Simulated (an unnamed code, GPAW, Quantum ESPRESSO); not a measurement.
# KMgF3: valence-band photoemission

What would valence photoemission of KMgF3 look like, and what sets its shape?

Method: DFT, LDA, plane-wave PAW, default files, scalar-relativistic, in the first sound run; inputs show where later runs differ, in the unnamed code, Quantum ESPRESSO 7.5 and GPAW 26.7.0.

## Step 1: The structure

The structure is cubic, space group Pm-3m (No. 221). The conventional cell has a = 3.986 Å, b = 3.986 Å, c = 3.986 Å, α = 90.00°, β = 90.00°, γ = 90.00°. Nearest to K lie 12 F at 2.82 Å. Nearest to Mg lie 6 F at 1.99 Å. F has 2 Mg at 1.99 Å and 4 K at 2.82 Å nearest. Farther neighbours and most contacts between anions are not listed.

As a file:

```cif
data_structure
_symmetry_space_group_name_H-M 'P 1'
_symmetry_Int_Tables_number 1
_cell_length_a 3.9859
_cell_length_b 3.9859
_cell_length_c 3.9859
_cell_angle_alpha 90.000
_cell_angle_beta 90.000
_cell_angle_gamma 90.000
_cell_volume 63.33
loop_
_atom_site_label
_atom_site_type_symbol
_atom_site_fract_x
_atom_site_fract_y
_atom_site_fract_z
_atom_site_occupancy
K1 K 0.50000 0.50000 0.50000 1
Mg2 Mg 0.00000 0.00000 0.00000 1
F3 F 0.00000 0.00000 0.50000 1
F4 F 0.00000 0.50000 0.00000 1
F5 F 0.50000 0.00000 0.00000 1
```

## Step 2: Self-consistent run, DOS and bands

The base run gives the projected DOS, from which the spectra are built. The DOS is taken on a denser mesh than the density.

Input file input.yaml:

```yaml
crystal:
  lattice:
    - [3.9859, 0.0, 0.0]
    - [0.0, 3.9859, 0.0]
    - [0.0, 0.0, 3.9859]
  atoms:
    - { symbol: K, position: [0.5, 0.5, 0.5] }
    - { symbol: Mg, position: [0.0, 0.0, 0.0] }
    - { symbol: F, position: [0.0, 0.0, 0.5] }
    - { symbol: F, position: [0.0, 0.5, 0.0] }
    - { symbol: F, position: [0.5, 0.0, 0.0] }
kpoints:
  mp_grid: { grid: [6, 6, 6] }
  band_path:
    path:
      - [[0.0, 0.0, 0.0], [0.0, 0.5, 0.0], [0.5, 0.5, 0.0], [0.0, 0.0, 0.0], [0.5, 0.5, 0.5], [0.0, 0.5, 0.0]]
      - [[0.5, 0.5, 0.5], [0.5, 0.5, 0.0]]
    npoints: 15
scf:
  occupations: { method: fermi_dirac, width: 0.02 }
  n_extra_bands: 14
hamiltonian:
  xc: lda
  pseudopotentials: { kind: paw }
output:
  forces: true
  stress: true
  dos:
    projected: true
    de: 0.05
    e_range: [-30, 12]
    nscf_kmesh: { grid: [12, 12, 12] }
  fatbands: true
```

Run with:

```sh
$ dft run input.yaml --threads 2 --pin off --max-ram 6144MiB --backend cpu --events-out ev --progress --plain --runs-dir out
```

Numbers of over 12 decimals in the logs are rounded to 6 here.

What it wrote:

```text
scf.n_extra_bands = 14 over 20 filled bands (N_el = 40.0): the run solves 34 bands
Engine: dft, aarch64-unknown-linux-gnu
Pseudopotentials: kind: paw
Pseudopotential: K, paw, valence charge 9, recommended cutoff 420 eV (normal), K.paw
Pseudopotential: Mg, paw, valence charge 10, recommended cutoff 420 eV (normal), Mg.paw
Pseudopotential: F, paw, valence charge 7, recommended cutoff 420 eV (normal), F.paw
Functional definition: SPW92
  exchange = slater_x
  correlation = pw_c
Crystal: 5 atoms, lattice volume = 63.326 Å³
Basis set: ecut = 420 eV, 1237 PW (Γ)
Bands: 34, of which v1, the nominal top of the filled ones, is band 20 counted from 1 (19 counted from 0)
Symmetry: 48 space group operations
Space group: Pm-3m (ITA 221), of the structure as read, at distance tolerance 4.0e-5 Å
k-points: 20 of 216
Non-local potential: K, projectors of the file, l = 0: 3, l = 1: 2, l = 2: 2
Non-local potential: Mg, projectors of the file, l = 0: 3, l = 1: 2, l = 2: 1
Non-local potential: F, projectors of the file, l = 0: 2, l = 1: 2, l = 2: 1
PAW form: soft (Blöchl's): semilocal exchange-correlation on the pseudo side does not see the compensation charge
PAW frozen core: K, regenerated for the run's functional, and the local potential with it (the file was generated under x = pbe(κ = 0.804, μ = 0.219515), c = pbe(β = 0.066725))
PAW frozen core: Mg, regenerated for the run's functional, and the local potential with it (the file was generated under x = pbe(κ = 0.804, μ = 0.219515), c = pbe(β = 0.066725))
PAW frozen core: F, regenerated for the run's functional, and the local potential with it (the file was generated under x = pbe(κ = 0.804, μ = 0.219515), c = pbe(β = 0.066725))
PAW one-centre angular grid: K, 110 points (default); XC on 64 Gauss nodes
PAW one-centre angular grid: Mg, 110 points (default); XC on 64 Gauss nodes
PAW one-centre angular grid: F, 110 points (default); XC on 64 Gauss nodes
Initial density: superposition of atomic densities (neutral atoms: chi_scale 0, normalization atom), corrected by the library's trained network
Initial wavefunctions: pseudopotential atomic-orbital guess
Functional: x = slater, c = lda
SCF iter   1: F=—  HF=-5787.646415 eV  |F-HF|=—  |Δ(HF+E_count)|=         —  Δρ=1.97e-2  dr2=1.70e-1  ethr=1.77e-3  ⟨swp⟩=6.0  Hψ=3345  notcnv=0  defer=41
preconditioner: auto → Resta (q_TF=auto, 2.527 Å⁻¹)  ε∞=2.4  [insulator: Δε(μ)=6.716 eV  Ē_g=22.042 eV  σ=0.020 eV  W_gap=1.00  n_scr=18 (ndim 8)  ℏωp=26.4 eV  f_vac=0.032  D(μ)=0.00/eV (n_scr^D=0)  ε∞_Penn≈2.4]
SCF iter   2: F=—  HF=-5787.590885 eV  |F-HF|=—  |Δ(HF+E_count)|=   5.55e-2  Δρ=5.44e-3  dr2=5.77e-3  ethr=4.24e-4  ⟨swp⟩=2.1  Hψ=1163  notcnv=0  defer=146
SCF iter   3: F=—  HF=-5787.588642 eV  |F-HF|=—  |Δ(HF+E_count)|=   2.24e-3  Δρ=2.15e-3  dr2=1.56e-3  ethr=1.44e-5  ⟨swp⟩=2.0  Hψ=980  notcnv=0  defer=148
SCF iter   4: F=—  HF=-5787.588271 eV  |F-HF|=—  |Δ(HF+E_count)|=   3.71e-4  Δρ=9.16e-4  dr2=2.70e-4  ethr=3.90e-6  ⟨swp⟩=1.0  Hψ=532  notcnv=0  defer=148
SCF iter   5: F=—  HF=-5787.588169 eV  |F-HF|=—  |Δ(HF+E_count)|=   1.02e-4  Δρ=1.82e-4  dr2=1.12e-5  ethr=6.76e-7  ⟨swp⟩=2.2  Hψ=678  notcnv=0  defer=148
SCF iter   6: F=—  HF=-5787.588168 eV  |F-HF|=—  |Δ(HF+E_count)|=   9.78e-7  Δρ=1.91e-5  dr2=1.25e-7  ethr=2.81e-8  ⟨swp⟩=2.5  Hψ=843  notcnv=0  defer=148
SCF iter   7: F=-5787.588168 eV  HF=-5787.588168 eV  |F-HF|=5.97e-10  |Δ(HF+E_count)|=   1.03e-8  Δρ=1.89e-6  dr2=2.99e-9  ethr=2.50e-10  ⟨swp⟩=9.3  Hψ=3426  notcnv=0
SCF 1 converged in 7 iterations: F = -5787.588168 eV  dr2 = 2.99e-9
  greatest PAW one-centre occupation: 1.000 electrons in one spin orbital (limit 2), on the Mg atom at site 1 (counted from 0), in its partial waves of l = 1
NSCF: frozen V_eff on 92 k-points
NSCF: frozen V_eff on 84 k-points
SCF converged after 7 iterations
Free energy (F): -5787.588168 eV
Harris-Foulkes:  -5787.588168 eV  (|F-HF|=5.97e-10)
Internal energy: -5787.588168 eV  (E = F + TS)
E sigma→0 (E₀):  -5787.588168 eV
Fermi energy:    5.939289 eV
--- Per-component energies (eV) ---
  E_band       = -510.208534
  E_kinetic    = 949.958133
  E_local      = -3728.940233  (includes V_loc(G=0)·N_el)
  E_nonlocal   = 338.274232
  E_hartree    = 1348.854510
  E_xc         = -398.281898
  E_vxc        = -507.200441  (∫ρ·V_xc dr)
  E_paw        = -1576.569134  (= ΣΔE_a)
  E_vpaw       = -260.018095  (= ΣTr[D̂ρ^β])
  E_aug_tail   = 0.006042  (compensation charges beyond the density's cutoff)
  E_ewald      = -2721.637555
  E_core_change = 0.747734  (= ΣΔE_core)
  E_smearing   = -0.000000  (= −TS)
  E_closure    = -0.000000  (closes the sum)
  Σ components = -5787.588168   (vs F -5787.588168, Δ=0.00e0)
--- Forces (eV/Å), atoms counted from 1 ---
  atom   1  K      0.00000000     0.00000000     0.00000000
  atom   2  Mg    -0.00000000     0.00000000     0.00000000
  atom   3  F      0.00000000     0.00000000     0.00000000
  atom   4  F      0.00000000    -0.00000000     0.00000000
  atom   5  F      0.00000000    -0.00000000     0.00000000
  max |Σ_I F_I| component: 4.03e-29 eV/Å
--- Stress (GPa, compression-positive) ---
       -4.465074       0.000000       0.000000
       -0.000000      -4.465074       0.000000
        0.000000       0.000000      -4.465074
  P = ⅓ Tr σ = -4.4651 GPa (-44.651 kbar)
--- Band table (eV; the first three rows and the last of 20) ---
  k-point 0: bands = [... 16 lower, 1.7829, 2.0978, 2.0978, 2.0978, 9.4066, 12.2301, 12.2301, 14.4492, ... 10 higher]
  k-point 1: bands = [... 16 lower, 1.7237, 1.8276, 2.0430, 2.0430, 9.8948, 12.4819, 12.5214, 14.5834, ... 10 higher]
  k-point 2: bands = [... 16 lower, 1.6029, 1.6029, 1.9347, 1.9347, 11.0777, 12.9713, 13.0149, 14.8941, ... 10 higher]
  k-point 19: bands = [... 16 lower, 1.2892, 2.4235, 2.4235, 2.4235, 12.6254, 12.6254, 12.6254, 16.0112, ... 10 higher]
```

Wall time 7.6 s (2 threads of Arm Neoverse V1, shared host); peak memory 0.34 GiB; 15 s of CPU time.

The column dr2 measures how far the density is from self-consistency, as an energy; F and HF (Harris–Foulkes) agree once it is small.

This step gave:

```yaml
free_energy: -5787.5882 eV
fermi_energy: 5.939 eV
symmetry_operations: 48
pressure: -4.465 GPa
gap_on_the_k_mesh: 6.983 eV
zero_of_energy: valence-band maximum
share_of_occupied_states_in_no_projected_shell: 0.0057 of the occupied states in the window
gap_on_the_path: 6.983 eV
least_direct_gap_on_the_path: 7.309 eV
valence_top_on_path: 0 eV
```

The electronic bands at the labelled points (eV, zero at the valence-band maximum; v1 is the highest filled band, c1 the lowest empty one):

```csv
point,v4,v3,v2,v1
Γ,-0.64,-0.33,-0.33,-0.33
0.47 of the way,-0.75,-0.75,-0.42,-0.42
X,-0.88,-0.88,-0.54,-0.54
0.53 of the way,-0.99,-0.80,-0.69,-0.25
M,-1.08,-0.91,-0.91,-0.02
0.53 of the way,-0.84,-0.61,-0.56,-0.33
Γ,-0.64,-0.33,-0.33,-0.33
0.47 of the way,-1.20,-0.37,-0.37,-0.36
R,-1.13,0.00,0.00,0.00
0.53 of the way,-1.08,-0.43,-0.41,-0.26
X,-0.88,-0.88,-0.54,-0.54
jump to R,-1.13,0.00,0.00,0.00
0.47 of the way,-1.14,-0.29,-0.29,-0.01
M,-1.08,-0.91,-0.91,-0.02
```

Of the projections kept (K p, Mg s, F p, not projected), the largest for each band there; the rest of the weight can lie on other orbitals:

```csv
point,v4,v3,v2,v1
Γ,F p 1.00,F p 0.99,F p 0.99,F p 0.99
X,F p 0.98,F p 0.98,F p 0.99,F p 0.99
M,F p 0.98,F p 0.97,F p 0.97,F p 1.00
Γ,F p 1.00,F p 0.99,F p 0.99,F p 0.99
R,F p 0.99,F p 1.00,F p 1.00,F p 1.00
X,F p 0.98,F p 0.98,F p 0.99,F p 0.99
```

The electronic bands as a text plot (rows in eV, shown from -8.0 to 0.0 only):

```
   -0.2 |*          *********    ***     *************    *******
   -0.5 |***********        **************          ******   **
   -0.8 | ***********************   ***              *****     **
   -1.2 |    **  **********   *       **** ********** *** *******
   -1.5 |      **** **    ****         ** ***    ***** *** ****
   -1.8 |         *** **** ***          ****************  **** **
   -2.2 |     ******************     ***              ****    ***
   -2.5 |******* **           *******                   *
   -2.8 |          **      ***       ***              **
   -3.2 |            ******             **          **         **
   -3.5 |                                 *        *         **
   -3.8 |                                  ********       ***
   -4.2 |
   -4.5 |
   -4.8 |
   -5.2 |
   -5.5 |
   -5.8 |
   -6.2 |
   -6.5 |
   -6.8 |
   -7.2 |
   -7.5 |
   -7.8 |
         Γ      X      M          Γ            R        X|R     M
```

The DOS has structure finer than the step of the table below, so its rows give means over 2 eV, whole bins alone (the curve runs from -26.4 to 15.5 eV). Peaks (eV: height): total -25.1: 19.7, -19.1: 17.6, -8.9: 28.4, -0.4: 11.8; F 2p -1.8: 8.36, -1.6: 7.46, -1.1: 8.60, -0.4: 11.7; K 3p -8.9: 27.7; K 4p* 11.1: 1.67, 12.3: 3.19, 12.7: 3.48, 14.2: 1.85; Mg 3s -19.5: 0.622, 10.4: 1.08, 13.7: 1.46, 15.1: 0.379.

* holds the states left over by the projection beside any projected weight of its own, shared among the starred shells. DOS against E, zero at the valence-band maximum; means over each step; 7 of 9 lines; values in states/eV/cell:

```csv
E (eV),total,F 2p,K 3p,K 4p*,Mg 3s,K 4s,Mg 3p*
-22,0,0,0,0,0,0,0
-20,2.87,0.00253,0.00426,0,0.0830,0.0520,0.00108
-18,0.131,5.6e-5,0,0,2.5e-5,5.4e-5,1.3e-5
-16,0,0,0,0,0,0,0
-14,0,0,0,0,0,0,0
-12,0,0,0,0,0,0,0
-10,0.632,0.0149,0.613,1.3e-4,7.7e-4,3.6e-4,1.3e-4
-8,2.37,0.0328,2.32,4.3e-4,0.00334,0.00327,4.3e-4
-6,0,0,0,0,0,0,0
-4,0.524,0.462,0,0.00172,0.0536,5.0e-4,0.00168
-2,4.67,4.48,0,0.0681,0.0309,0.0463,0.0301
0,3.81,3.76,0,0.0262,0.00144,0.00675,0.0140
2,0,0,0,0,0,0,0
4,0,0,0,0,0,0,0
6,1.6e-4,0,0,0,3.4e-5,8.4e-5,0
8,0.221,0.0138,0,0.00415,0.0492,0.114,0.00172
10,1.90,0.0787,0,0.501,0.380,0.381,0.495
12,3.50,0.0456,0,1.63,0.0382,0.155,1.63
14,1.77,0.0339,0,0.657,0.242,0.177,0.657
```

Simulated valence spectra by photon energy, shown to 13 eV, since a deeper line would dwarf them at some energies; the 100 % can be that line's tail at the edge; this run's widths, added to any smearing of the DOS itself: Gaussian 0.6 eV, Lorentzian 0.05 eV plus 0.08 an eV of depth. The intensity by binding energy, zero at the valence-band maximum; values in % of the maximum within 13 eV:

```csv
binding energy (eV),21.2 eV,150 eV,900 eV,1486.7 eV,9251.7 eV
-1.0,1.17,1.32,0.832,0.765,1.61
-0.5,4.07,4.22,1.87,1.47,1.97
0.0,39.8,39.9,14.3,9.76,5.44
0.5,98.3,98.3,34.8,23.5,11.8
1.0,84.6,84.7,30.4,20.8,12.4
1.5,72.7,73.0,26.7,18.6,13.3
2.0,58.3,58.5,21.6,15.1,11.4
2.5,30.3,30.6,11.9,8.62,8.15
3.0,20.0,20.4,8.88,7.01,9.95
3.5,11.2,11.7,5.69,4.76,7.94
4.0,3.93,4.39,2.79,2.54,4.68
4.5,1.31,1.84,1.90,1.89,3.64
5.0,0.700,1.35,1.94,1.99,3.77
5.5,0.468,1.29,2.27,2.35,4.21
6.0,0.343,1.42,2.87,2.97,4.93
6.5,0.264,1.78,3.91,4.03,6.09
7.0,0.211,2.56,5.89,6.02,8.18
7.5,0.173,4.38,10.4,10.5,12.7
8.0,-,9.96,23.9,24.1,26.0
8.5,-,27.6,66.7,66.8,67.6
9.0,-,40.4,97.6,97.6,97.7
9.5,-,20.2,48.8,48.9,50.8
10.0,-,7.39,17.9,18.1,21.3
10.5,-,3.64,8.89,9.17,13.0
11.0,-,2.28,5.68,5.99,10.4
11.5,-,1.67,4.25,4.61,9.57
12.0,-,1.37,3.57,3.97,9.56
12.5,-,1.22,3.26,3.72,10.0
```

Maxima picked by a test of local sharpness, so broad peaks and shoulders can be missing; peaks within 0.45 eV of a curve's cut are left out. Valence peaks, by row:

```csv
photon energy (eV),binding energy (eV),height (% of the maximum within 13 eV),main shell,its share (%)
21.2,0.5705,100,F 2p,99.97
150,25.12,6.614,K 3s,88.7
150,19.22,33.55,F 2s,98.72
150,8.921,41.43,K 3p,96.85
150,0.5705,100,F 2p,99.67
900,25.17,32.7,K 3s,93.45
900,19.22,101.1,F 2s,98.41
900,8.921,100,K 3p,98.29
900,0.5705,35.44,F 2p,97.38
1487,25.17,50.28,K 3s,94.81
1487,19.22,124.3,F 2s,98.15
1487,8.921,100,K 3p,98.02
1487,0.5705,23.96,F 2p,95.41
9252,25.17,353,K 3s,97.61
9252,19.27,412.4,F 2s,96.62
9252,8.921,100,K 3p,93.18
9252,3.071,10.06,Mg 3s,35.96
9252,1.621,13.47,F 2p,45.7
```

The intensity has structure finer than the step of the table below, so its rows give means over 1 eV, whole bins alone (the curve runs from -26.4 to 1.45 eV). Peaks (eV: height): Mg L2,3 -19.5: 48.8, -3.1: 99.5; F K -0.5: 99.0.

Shapes are the site's partial DOS without matrix elements, which overweights lines from ligand s bands. The intensity by emission energy less the core level's binding energy, zero at the valence-band maximum; means over each step; values in % of the unpolarised maximum:

```csv
emission energy less the core level's binding energy (eV),"Mg L2,3",F K
-25,2.54,0.0312
-24,2.27,0.0280
-23,2.79,0.0271
-22,4.89,0.0292
-21,11.9,0.0341
-20,35.8,0.0455
-19,35.1,0.0552
-18,11.5,0.0488
-17,4.68,0.0494
-16,2.49,0.0549
-15,1.55,0.0632
-14,1.08,0.0746
-13,0.823,0.0906
-12,0.688,0.115
-11,0.677,0.159
-10,1.11,0.303
-9,4.02,0.775
-8,1.39,0.446
-7,0.748,0.424
-6,0.927,0.625
-5,2.10,1.20
-4,25.6,5.01
-3,74.3,19.2
-2,15.3,51.9
-1,6.82,78.5
0,0.900,42.3
```

The spectra weight each projected shell by its atomic cross section (Dirac–Hartree–Slater) and angular factor, for linear light with the analyser at 0° from the polarisation. Broadening, on top of any smearing of the DOS itself: a Gaussian of 0.6 eV and a Lorentzian of 0.05 eV plus 0.08 times the binding energy (full widths), Fermi edge at 20 K. Curves are cut 10 eV under the photon energy, above any shell that the free atom's threshold puts out of reach, or at the lower edge of the window: 7.9 eV at 21.2 eV, 26.5 eV at 150 eV, 26.5 eV at 900 eV, 26.5 eV at 1486.7 eV and 26.5 eV at 9251.7 eV. A star in tables and legends marks shells that hold the states left over by the projection (0.6 % of the filled ones), a stand-in for orbitals that the files don't project on. Dipole terms alone, which is rough above 3 keV; no background, satellites or final-state effects.

Share of each shell in the spectrum's area (%), by photon energy:

```csv
shell,21.2 eV,150 eV,900 eV,1486.7 eV,9251.7 eV
K 3s,0.0,4.0,13.8,18.9,41.8
K 3p,0.0,16.2,26.3,23.0,6.7
F 2s,0.0,23.3,46.5,50.0,49.9
F 2p,99.8,56.3,12.9,7.5,0.9
```

Cross sections used, in Mb an electron:

```csv
shell,21.2 eV,150 eV,900 eV,1486.7 eV,9251.7 eV
K 3s,-,0.11,0.0053,0.0019,2.4e-5
K 3p,-,0.13,0.0033,8.2e-4,2.1e-6
F 2s,-,0.17,0.0049,0.0014,8.0e-6
F 2p,2.0,0.16,7.1e-4,1.3e-4,1.2e-7
```

At this lattice the functional leaves a pressure of -4.5 GPa, which narrows the bands against the functional's own equilibrium.

[end of part 1 of 8]

[Logs are printed without paths, hosts, clocks, repeated set-up lines and the standing remarks that a program may print on its own settings, such as how far it seeks lower states.]

[Hosts, paths, dates, database ids (printed as entryN), source tags and the programs' standing remarks are cut or masked in the printed files.]

[Maps of the electrostatic potential energy from the unnamed code leave out the sawtooth potential of an applied field or a dipole correction, so their vacuum need not be flat; work functions include it.]

[Peak lists hold at most the 14 tallest peaks of each spectrum; further lines can be left out.]
